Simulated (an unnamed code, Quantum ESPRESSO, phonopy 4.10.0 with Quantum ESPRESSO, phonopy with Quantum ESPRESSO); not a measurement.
```
RbCaHBr2 (P4/mmm): what a setting does to phonons from forces
1.0
     5.38027    0.00000    0.00000
     0.00000    5.38027    0.00000
     0.00000    0.00000    5.38027
Rb Ca Br H
1 1 2 1
Direct
  0.00000 0.00000 0.00000
  0.50000 0.50000 0.50000
  0.50000 0.00000 0.50000
  0.00000 0.50000 0.50000
  0.50000 0.50000 0.00000
# method: DFT PBEsol, scalar-relativistic, plane waves, PseudoDojo norm-conserving pseudopotentials (and 1 further level or step)
# program: unnamed code, Quantum ESPRESSO 7.5 and phonopy 4.10.0 with Quantum ESPRESSO 7.5
# settings of one run: X PBEsol, P PseudoDojo norm-conserving, cutoff 64 Ry, smearing width 0.002 Ry, 4×4×4 k-mesh, 1×1×1 supercell, displacement 0.001 Å, n displaced cells 4
# notes: The structure was built from a prototype and need not be the compound’s stable phase. Every level has imaginary modes at the zone centre, so this structure is a saddle point. These are harmonic frequencies in the cell as listed, which was not relaxed: anharmonic shifts and linewidths are left out, and soft modes can hang on that cell.
# highest and lowest optical mode, Quantum ESPRESSO PBEsol PseudoDojo 64, shift 0.001 A: 411 and -235 cm⁻¹
# highest and lowest optical mode, Quantum ESPRESSO PBEsol PseudoDojo 64, shift 0.005 A: 411 and -234 cm⁻¹
# highest and lowest optical mode, Quantum ESPRESSO PBEsol PseudoDojo 64, shift 0.05 A: 412 and -233 cm⁻¹
# highest and lowest optical mode, Quantum ESPRESSO PBEsol PseudoDojo 64, shift 0.1 A: 412 and -229 cm⁻¹
# highest and lowest optical mode, Quantum ESPRESSO PBEsol PseudoDojo 64, shift 0.2 A: 413 and -213 cm⁻¹
# highest optical zone-centre mode (no LO-TO term) (first level): 411.2 cm⁻¹
```

Wall times in the study that this comes from, which may hold more runs than are used here (PBEsol, RbCaHBr2, 5 atoms, k-mesh 4×4×4), all on 2 threads of AMD EPYC 9R14 (Zen 4), shared host:

| program | run | cutoff | supercell | runs | wall time |
| --- | --- | --- | --- | --- | --- |
| unnamed code | SCF | 420 eV | – | 1 | 7.9 s |

[Host names and launcher messages were left out of these logs when they were recorded.]

[Logs are printed without paths, hosts, clocks, repeated set-up lines and the standing remarks that a program may print on its own settings, such as how far it seeks lower states.]

[Hosts, paths, dates, database ids (printed as entryN), source tags and the programs' standing remarks are cut or masked in the printed files.]
